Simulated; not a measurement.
# TeMoS (2H monolayer): the gap up the ladder of methods

Which level of theory is worth its cost for the gap of TeMoS (2H monolayer)?

Main program and level: unnamed code; density functionals, hybrids and G0W0, plane waves, PAW.

### Step 1. Starting point

The cell holds 3 atoms: 1 Mo, 1 S and 1 Te. Cell: a = 3.293 Å, b = 3.293 Å, c = 29.900 Å, α = 90.0°, β = 90.0°, γ = 120.0°. Vacuum lies along c.

Structure file:

```cif
data_structure
_symmetry_space_group_name_H-M 'P 1'
_symmetry_Int_Tables_number 1
_cell_length_a 3.2925
_cell_length_b 3.2925
_cell_length_c 29.9000
_cell_angle_alpha 90.000
_cell_angle_beta 90.000
_cell_angle_gamma 120.000
_cell_volume 280.71
loop_
_atom_site_label
_atom_site_type_symbol
_atom_site_fract_x
_atom_site_fract_y
_atom_site_fract_z
_atom_site_occupancy
Mo1 Mo 0.33333 0.66667 0.50714 1
S2 S 0.66667 0.33333 0.55605 1
Te3 Te 0.66667 0.33333 0.44395 1
```

The structure was relaxed with LDA. The runs that relaxed it are not among those shown. Spin-orbit coupling is left out unless a step names it. The Coulomb interaction is cut off across the vacuum.

### Step 2. LDA on the 6×6×1 mesh

Levels along a band path, at the cheap level, show where the edges lie and whether the meshes to come will hold them.

This step: DFT, LDA, plane waves, PAW; PAW set soft_1.

The input, input.yaml:

```yaml
crystal:
  lattice:
    - [3.2925139257, 0.0, 0.0]
    - [-1.6462569628, 2.851400702, 0.0]
    - [0.0, 0.0, 29.9]
  atoms:
    - { symbol: Mo, position: [0.3333333333, 0.6666666667, 0.5071447089] }
    - { symbol: S, position: [0.6666666667, 0.3333333333, 0.5560503615] }
    - { symbol: Te, position: [0.6666666667, 0.3333333333, 0.4439496385] }
  periodic: [true, true, false]
kpoints:
  mp_grid: { grid: [6, 6, 1] }
  band_path:
    path:
      - [0, 0, 0]
      - [0.5, 0, 0]
      - [0.3333333333333, 0.3333333333333, 0]
      - [0, 0, 0]
    npoints: 10
hamiltonian:
  xc: lda
  pseudopotentials: { kind: paw, paw: { folder: soft_1 }, xc_functional: pbe }
scf:
  occupations: { method: fermi_dirac, width: 0.02 }
  n_extra_bands: 5
output:
  eigenvalues: true
  write_density: true
  write_potential: true
  elf: true
  volumetric_format: npy
```

Launch:

```bash
$ dft run input.yaml --threads 4 --pin off --max-ram 17510MiB --backend cpu --events-out ev --progress --plain --runs-dir out
```

Numbers of over 12 decimals in the logs are rounded to 6 here.

The program printed:

```text
scf.n_extra_bands = 5 over 18 filled bands (N_el = 36.0): the run solves 23 bands
Engine: dft, aarch64-unknown-linux-gnu
Pseudopotentials: kind: paw
Pseudopotential: Mo, paw, valence charge 14, recommended cutoff 420 eV (normal), soft_1/Mo.paw
Pseudopotential: S, paw, valence charge 6, recommended cutoff 420 eV (normal), soft_1/S.paw
Pseudopotential: Te, paw, valence charge 16, recommended cutoff 420 eV (normal), soft_1/Te.paw
Functional definition: SPW92
  exchange = slater_x
  correlation = pw_c
Crystal: 3 atoms, lattice volume = 280.709 Å³
Basis set: ecut = 420 eV, 5583 PW (Γ)
Bands: 23, of which v1, the nominal top of the filled ones, is band 18 counted from 1 (17 counted from 0)
Symmetry: 6 space group operations
Space group: P3m1 (ITA 156), of the structure as read, at distance tolerance 6.5e-5 Å
k-points: 7 of 36 (time reversal used)
Non-local potential: Mo, projectors of the file, l = 0: 3, l = 1: 2, l = 2: 2, l = 3: 1
Non-local potential: S, projectors of the file, l = 0: 2, l = 1: 2, l = 2: 1
Non-local potential: Te, projectors of the file, l = 0: 2, l = 1: 2, l = 2: 2, l = 3: 1
PAW form: soft (Blöchl's): semilocal exchange-correlation on the pseudo side does not see the compensation charge
PAW frozen core: Mo, regenerated for the run's functional, and the local potential with it (the file was generated under x = pbe(κ = 0.804, μ = 0.219515), c = pbe(β = 0.066725))
PAW frozen core: S, regenerated for the run's functional, and the local potential with it (the file was generated under x = pbe(κ = 0.804, μ = 0.219515), c = pbe(β = 0.066725))
PAW frozen core: Te, regenerated for the run's functional, and the local potential with it (the file was generated under x = pbe(κ = 0.804, μ = 0.219515), c = pbe(β = 0.066725))
PAW one-centre angular grid: Mo, 590 points (default); XC on 64 Gauss nodes
PAW one-centre angular grid: S, 110 points (default); XC on 64 Gauss nodes
PAW one-centre angular grid: Te, 590 points (default); XC on 64 Gauss nodes
Initial density: superposition of atomic densities (neutral atoms: chi_scale 0, normalization atom)
Initial wavefunctions: pseudopotential atomic-orbital guess
Functional: x = slater, c = lda
SCF iter   1: F=—  HF=-12542.453595 eV  |F-HF|=—  |Δ(HF+E_count)|=         —  Δρ=3.14e-2  dr2=4.95e0  ethr=3.10e-3  ⟨swp⟩=18.3  Hψ=1571  notcnv=0
preconditioner: auto → Resta (q_TF=auto, 1.937 Å⁻¹)  ε∞=2.1  [insulator: Δε(μ)=1.615 eV  Ē_g=8.802 eV  σ=0.020 eV  W_gap=1.00  n_scr=18 (ndim 8)  ℏωp=9.4 eV  f_vac=0.748  D(μ)=0.00/eV (n_scr^D=0)  ε∞_Penn≈2.1  vacuum switching on, ρ_ref=5.6e-3 e/Å³]
SCF iter   2: F=—  HF=-12541.999223 eV  |F-HF|=—  |Δ(HF+E_count)|=   4.54e-1  Δρ=2.14e-2  dr2=6.93e0  ethr=3.10e-3  ⟨swp⟩=4.7  Hψ=489  notcnv=0  defer=7
SCF iter   3: F=—  HF=-12541.375023 eV  |F-HF|=—  |Δ(HF+E_count)|=   6.24e-1  Δρ=9.31e-3  dr2=8.36e-1  ethr=3.10e-3  ⟨swp⟩=5.3  Hψ=406  notcnv=0  defer=4
SCF iter   4: F=—  HF=-12541.314254 eV  |F-HF|=—  |Δ(HF+E_count)|=   6.08e-2  Δρ=7.21e-3  dr2=3.77e-1  ethr=2.32e-3  ⟨swp⟩=3.3  Hψ=267  notcnv=0  defer=5
SCF iter   5: F=—  HF=-12541.271874 eV  |F-HF|=—  |Δ(HF+E_count)|=   4.24e-2  Δρ=2.57e-3  dr2=1.38e-2  ethr=1.05e-3  ⟨swp⟩=2.1  Hψ=218  notcnv=0  defer=5
SCF iter   6: F=—  HF=-12541.276053 eV  |F-HF|=—  |Δ(HF+E_count)|=   4.18e-3  Δρ=1.27e-3  dr2=6.07e-3  ethr=3.84e-5  ⟨swp⟩=3.0  Hψ=388  notcnv=0  defer=7
SCF iter   7: F=—  HF=-12541.274835 eV  |F-HF|=—  |Δ(HF+E_count)|=   1.22e-3  Δρ=3.33e-4  dr2=4.52e-4  ethr=1.69e-5  ⟨swp⟩=3.1  Hψ=337  notcnv=0  defer=7
SCF iter   8: F=—  HF=-12541.274812 eV  |F-HF|=—  |Δ(HF+E_count)|=   2.31e-5  Δρ=2.36e-4  dr2=2.13e-4  ethr=1.26e-6  ⟨swp⟩=2.9  Hψ=303  notcnv=0  defer=7
SCF iter   9: F=—  HF=-12541.274766 eV  |F-HF|=—  |Δ(HF+E_count)|=   4.59e-5  Δρ=9.15e-5  dr2=3.74e-5  ethr=5.90e-7  ⟨swp⟩=3.0  Hψ=285  notcnv=0  defer=7
SCF iter  10: F=—  HF=-12541.274643 eV  |F-HF|=—  |Δ(HF+E_count)|=   1.23e-4  Δρ=1.15e-5  dr2=4.25e-7  ethr=1.04e-7  ⟨swp⟩=4.1  Hψ=370  notcnv=0  defer=7
SCF iter  11: F=-12541.274643 eV  HF=-12541.274643 eV  |F-HF|=1.58e-8  |Δ(HF+E_count)|=   3.44e-8  Δρ=2.78e-6  dr2=3.14e-8  ethr=2.78e-10  ⟨swp⟩=16.9  Hψ=797  notcnv=0
SCF 1 converged in 11 iterations: F = -12541.274643 eV  dr2 = 3.14e-8
[...]
NSCF: frozen V_eff on 31 k-points
WARN: The output density's exchange-correlation potential varies sharply where the density is thin. Do not read a vacuum level from v_tot or v_xc, or from such a field of the output density. On a cell that repeats whose density bears no net charge and no dipole along the vacuum's axis use v_es (v_loc + v_h of the components); under efield.dipole_correction with no amplitude use v_es + v_field, which holds any externa [...]
SCF converged after 11 iterations
Free energy (F): -12541.274643 eV
Harris-Foulkes:  -12541.274643 eV  (|F-HF|=1.58e-8)
Internal energy: -12541.274643 eV  (E = F + TS)
E sigma→0 (E₀):  -12541.274643 eV
Fermi energy:    -4.821463 eV
--- Per-component energies (eV) ---
  E_band       = -981.584637
  E_kinetic    = 705.311120
  E_local      = -76360.421616  (includes V_loc(G=0)·N_el)
  E_nonlocal   = 261.901173
  E_hartree    = 37695.791397
  E_xc         = -386.471734
  E_vxc        = -406.276819  (∫ρ·V_xc dr)
  E_paw        = -8196.779597  (= ΣΔE_a)
  E_vpaw       = -573.675139  (= ΣTr[D̂ρ^β])
  E_aug_tail   = 0.000116  (compensation charges beyond the density's cutoff)
  E_ewald      = 33738.089843
  E_core_change = 1.304655  (= ΣΔE_core)
  E_smearing   = -0.000000  (= −TS)
  E_closure    = 0.000000  (closes the sum)
  Σ components = -12541.274643   (vs F -12541.274643, Δ=0.00e0)
--- Band table (eV; the first three rows and the last of 7) ---
  k-point 0: bands = [... 14 lower, -8.0668, -6.3714, -6.3714, -5.4144, -2.6782 (-2.6782°), -2.6782 (-2.6782°), -1.5150, -1.5150, ... 1 higher]
  k-point 1: bands = [... 14 lower, -8.0065, -6.8915, -6.5954, -5.6182, -3.3912, -2.8687, -2.7036, -1.7929, ... 1 higher]
  k-point 2: bands = [... 14 lower, -8.2889, -7.4460, -6.3550, -6.2495, -3.9777, -3.4301, -2.2774, -1.4932, ... 1 higher]
  k-point 6: bands = [... 14 lower, -8.8498, -8.6263, -7.4984, -5.7700, -4.1915, -3.2022, -2.3560, -0.9400, ... 1 higher]
  ° read free of the cell's end (the report's vacuum.weakly_bound_levels)
```

Run time: 3.3 s. Hardware: 4 threads of Arm Neoverse V2, shared host; peak memory 0.51 GiB; 12 s of CPU time.

Numbers from this step:

```
filled bands                    : 18
gap                             : 1.191 eV
valence top at                  : k = (0.050, 0.000, 0.000)
conduction bottom at            : k = (0.200, 0.200, 0.000)
least direct gap                : 1.579 eV
cell height                     : 29.9 Å
thickness between outer atoms   : 3.352 Å
ionisation potential (top face) : 6.135 eV
electron affinity (top face)    : 4.944 eV
```

The gap is indirect, with the least direct gap 0.39 eV higher.

### Step 3. LDA+SOC on the 6×6×1 mesh

Spin-orbit coupling can split or shift the edges; a non-collinear run measures by how much.

This step: DFT, LDA with spin-orbit coupling, plane waves, PAW; PAW set soft_1.

The input, input.yaml:

```yaml
crystal:
  lattice:
    - [3.2925139257, 0.0, 0.0]
    - [-1.6462569628, 2.851400702, 0.0]
    - [0.0, 0.0, 29.9]
  atoms:
    - { symbol: Mo, position: [0.3333333333, 0.6666666667, 0.5071447089] }
    - { symbol: S, position: [0.6666666667, 0.3333333333, 0.5560503615] }
    - { symbol: Te, position: [0.6666666667, 0.3333333333, 0.4439496385] }
  periodic: [true, true, false]
kpoints:
  mp_grid: { grid: [6, 6, 1] }
  band_path:
    path:
      - [0.0, 0.0, 0.0]
      - [0.5, 0.0, 0.0]
      - [0.3333333333, 0.3333333333, 0.0]
      - [0.05, 0.0, 0.0]
      - [0.2, 0.2, 0.0]
    npoints: 1
hamiltonian:
  xc: lda
  pseudopotentials: { kind: paw_fr, paw: { folder: soft_1 }, xc_functional: pbe }
scf:
  occupations: { method: fermi_dirac, width: 0.02 }
  n_extra_bands: 10
magnetization:
  noncollinear: true
  spin_orbit: true
output:
  eigenvalues: true
```

The program printed:

```text
[...]
non-collinear run that drives no moment, with spin-orbit: no starting moment large enough to seed its density (crystal.atoms[].spin), no starting occupations that ask for one, no magnetisation constraint and no magnetic field, so the semilocal B_xc is pinned to zero
Crystal: 3 atoms, lattice volume = 280.709 Å³
Basis set: ecut = 420 eV, 5583 PW (Γ)
Bands: 46, of which v1, the nominal top of the filled ones, is band 36 counted from 1 (35 counted from 0)
Symmetry: 6 space group operations + 6 with time reversal
[...]
k-points: 7 of 36 (time reversal used)
Projection manifold: j_resolved (fully-relativistic pseudo-atomic orbitals)
[...]
Absolute magnetization: 0.0000 μB (∫|m|)
  site 0: m = (+0.0000, +0.0000, +0.0000) μB, |m| = 0.0000 μB  (R = 0.99 Å)
  site 1: m = (+0.0000, +0.0000, +0.0000) μB, |m| = 0.0000 μB  (R = 0.99 Å)
  site 2: m = (+0.0000, +0.0000, +0.0000) μB, |m| = 0.0000 μB  (R = 1.11 Å)
Free energy (F): -12545.005046 eV
[...]
Internal energy: -12545.005046 eV  (E = F + TS)
E sigma→0 (E₀):  -12545.005046 eV
Fermi energy:    -4.818383 eV
[...]
--- Band table (eV; the first three rows and the last of 7) ---
  k-point 0: bands = [... 32 lower, -6.2940, -6.2940, -5.4038, -5.4038, -2.7043 (-2.7043°), -2.7043 (-2.7043°), -2.6497 (-2.6497°), -2.6497 (-2.6497°), ... 6 higher]
  k-point 1: bands = [... 32 lower, -6.5843, -6.5279, -5.6331, -5.5906, -3.4220, -3.4128, -2.9008, -2.8517, ... 6 higher]
  k-point 2: bands = [... 32 lower, -6.3737, -6.3439, -6.2280, -6.2066, -3.9914, -3.9455, -3.4293, -3.4211, ... 6 higher]
  k-point 6: bands = [... 32 lower, -7.4990, -7.4834, -5.8521, -5.6649, -4.1999, -4.1716, -3.1945, -3.1894, ... 6 higher]
  ° read free of the cell's end (the report's vacuum.weakly_bound_levels)
[key lines of the parts left out:]
SCF converged after 12 iterations
Magnetization: |M| = 0.0000 μB,  M = (+0.0000, +0.0000, +0.0000) μB
```

It took 9.9 s on 4 threads; peak memory 1.2 GiB.

Numbers from this step:

* gap: 1.165 eV
* valence top at: k = (0.050, 0.000, 0.000)
* conduction bottom at: k = (0.200, 0.200, 0.000)
* least direct gap: 1.465 eV
* cell height: 29.9 Å
* thickness between outer atoms: 3.352 Å
* ionisation potential (top face): 6.117 eV
* electron affinity (top face): 4.951 eV

The gap stands −0.03 eV against LDA.

### Step 4. HSE06 on the 6×6×1 mesh

HSE06 mixes in a quarter of exact exchange at short range. Exchange couples all pairs of k points, which makes a full band path dear, so levels are read on the mesh and at chosen points.

This step: DFT, HSE06, plane waves, PAW; PAW set soft_1.

input.yaml, the sections that differ from step 3:

```yaml
hamiltonian:
  xc: hse06
  pseudopotentials: { kind: paw, paw: { folder: soft_1 } }
scf:
  occupations: { method: fixed }
  n_extra_bands: 5
output:
  eigenvalues: true
  write_density: true
  write_potential: true
  elf: true
  volumetric_format: npy
# crystal, kpoints: as in step 3
# magnetization: removed
```

The program printed:

```text
[...]
davidson cushion auto → on  (no smearing: the cushion is to keep the highest requested band from converging to the state above it; pin scf.eigensolver.cushion to override)
Crystal: 3 atoms, lattice volume = 280.709 Å³
Basis set: ecut = 420 eV, 5583 PW (Γ)
Bands: 23, of which v1, the nominal top of the filled ones, is band 18 counted from 1 (17 counted from 0)
Symmetry: 6 space group operations
[...]
k-points: 7 of 36 (time reversal used)
[...]
k-point 0: bands = [... 14 lower, -8.5610, -6.6285, -6.6285, -5.5768, -2.1348, -2.1348, -1.3074, -0.8975, ... 1 higher]
  k-point 1: bands = [... 14 lower, -8.5158, -7.2223, -6.8883, -5.8481, -2.9258, -2.2870, -2.1947, -1.1761, ... 1 higher]
  k-point 2: bands = [... 14 lower, -8.8357, -7.8855, -6.6634, -6.5325, -3.5712, -2.9999, -1.6419, -0.8115, ... 1 higher]
  k-point 6: bands = [... 14 lower, -9.5249, -9.2127, -8.0058, -5.8958, -3.8365, -2.7353, -1.7771, -0.1366, ... 1 higher]
  the weakly bound empty levels are not read free of the cell's end (exact_exchange)
[key lines of the parts left out:]
Free energy (F): -12846.580618 eV
Fermi energy:    -5.576812 eV
```

Wall time 56 s (4 threads); peak memory 3.8 GiB; 3.5 min of CPU time.

This step gave:

```
gap                             : 1.708 eV
valence top at                  : Γ
conduction bottom at            : k = (0.200, 0.200, 0.000)
least direct gap                : 2.059 eV
ionisation potential (top face) : 6.378 eV
electron affinity (top face)    : 4.670 eV
```

The gap stands +0.52 eV against LDA.

### Step 5. G0W0@LDA, 6×6×1 mesh, 414 empty bands, screening to 75 eV, PAW set soft_1 files

G0W0 replaces the xc potential by the self-energy, built once from these orbitals. Only a window of levels is corrected, while the sums run over the empty bands that the input names. This step takes PAW set soft_1 files.

This step: G0W0 on LDA, plane waves, PAW; PAW set soft_1.

The input, input.yaml:

```yaml
crystal:
  lattice:
    - [3.2925139257, 0.0, 0.0]
    - [-1.6462569628, 2.851400702, 0.0]
    - [0.0, 0.0, 29.9]
  atoms:
    - { symbol: Mo, position: [0.3333333333, 0.6666666667, 0.5071447089] }
    - { symbol: S, position: [0.6666666667, 0.3333333333, 0.5560503615] }
    - { symbol: Te, position: [0.6666666667, 0.3333333333, 0.4439496385] }
  periodic: [true, true, false]
kpoints:
  mp_grid: { grid: [6, 6, 1] }
hamiltonian:
  xc: lda
  pseudopotentials: { kind: paw, paw: { folder: soft_1 }, xc_functional: pbe }
scf:
  occupations: { method: fixed }
  convergence: { dr2_threshold: 1.0e-10 }
gw:
  n_empty_bands: 414
  ecut_chi: 75.0
  qp_bands: [v2, c2]
  qp_kpoints: band_edges
  screening: { model: contour_deformation }
```

The program printed:

```text
[...]
Crystal: 3 atoms, lattice volume = 280.709 Å³
Basis set: ecut = 420 eV, 5583 PW (Γ)
Bands: 22, of which v1, the nominal top of the filled ones, is band 18 counted from 1 (17 counted from 0)
Symmetry: 6 space group operations
[...]
k-points: 7 of 36 (time reversal used)
[...]
1    20     -2.8684   -13.4296    -4.1969   -18.4071  0.7048    -2.0633    -2.0878  root
[...]
6    17     -7.4980   -19.0781     2.2023   -16.8125  0.6924    -7.5616    -7.5614  root
     6    18     -5.7697   -18.3761     0.3702   -18.2429  0.7100    -5.5339    -5.5326  root
     6    19     -4.1912   -15.5984    -3.8272   -20.2770  0.7022    -3.3115    -3.3398  root
     6    20     -3.2019   -13.3605    -4.0162   -18.1537  0.7125    -2.3980    -2.4249  root
[key lines of the parts left out:]
SCF converged after 15 iterations
Free energy (F): -12541.274643 eV
Fermi energy:    -5.414084 eV
```

The job ended after 2.6 min (4 threads; peak memory 3.7 GiB; 9.9 min of CPU time).

Numbers from this step:

- bands summed: 432
- plane waves in the screening matrix: 421
- G0W0 gap on the mesh: 1.904 eV
- k of the valence top: 0, 0, 0
- k of the conduction bottom: 0.1667, 0.1667, 0
- starting gap on the mesh: 1.223 eV
- least direct G0W0 gap on the computed points: 2.193 eV

The gap on the mesh goes from 1.22 eV to 1.90 eV, a correction of +0.68 eV. Between the two edge states, bare exchange in place of the xc potential would open the gap by 5.01 eV, and correlation takes back 4.33 eV. The start differs from the 1.19 eV found before because this mesh misses an edge.

### Step 6. All levels together

Times are wall times on 4 threads of Arm Neoverse V2, shared host, good to a factor of about two. G0W0 rows are gaps on the mesh, lowered by the amount that the mesh misses the start's edges, a rough step that assumes the same correction there, and left as they are where G0W0 moved an edge. Each GW time includes its own self-consistent start, and the row with a band path holds that path's cost.

```
   level   mesh  empty bands, cutoff  gap (eV)  least direct gap (eV)     time
     LDA  6×6×1                    -      1.19                   1.58    3.3 s
 LDA+SOC  6×6×1                    -      1.17                   1.46    9.9 s
   HSE06  6×6×1                    -      1.71                   2.06     56 s
G0W0@LDA  6×6×1           414, 75 eV      1.87                      -  2.6 min
```

### Step 7. Results

```yaml
lda: 1.19 eV
lda_soc: 1.17 eV
hse06: 1.71 eV
g0w0_lda: 1.87 eV (432 bands)
how_g0w0_is_read: gap on the mesh, lowered by the amount that the mesh misses the start's edges, a rough step that assumes the same correction there
known_limits: not at the basis limit; coarse mesh for a sheet; no spin-orbit coupling
```

In words: The lowest rung within 0.25 eV of G0W0@LDA is HSE06 (1.71 eV). Of the functionals, HSE06 lies nearest G0W0@LDA (−0.16 eV), at 0.36 times its time. Spin-orbit coupling changes the LDA gap by −0.03 eV; only rows marked SOC hold it. Bands and cutoff are finite, so the gap is not at the basis limit. The miss can reach some tenths of an eV and take either sign; the mesh is an error of its own. The mesh in the plane is coarse for a sheet; gap and any exciton binding can still move on denser ones.

[Paths, hosts, dates, memory and timing lines, banners, echoed tables and standing remarks are left out of the program output.]

[Logs are printed without paths, hosts, clocks, repeated set-up lines and the standing remarks that a program may print on its own settings, such as how far it seeks lower states.]

[Runs of the session that timed out or met a known fault of the program may be left out.]

[Cells called generated may have been cut or substituted from an entry of the Crystallography Open Database or the Materials Project.]

[Hosts, paths, dates, database ids (printed as entryN), source tags and the programs' standing remarks are cut or masked in the printed files.]
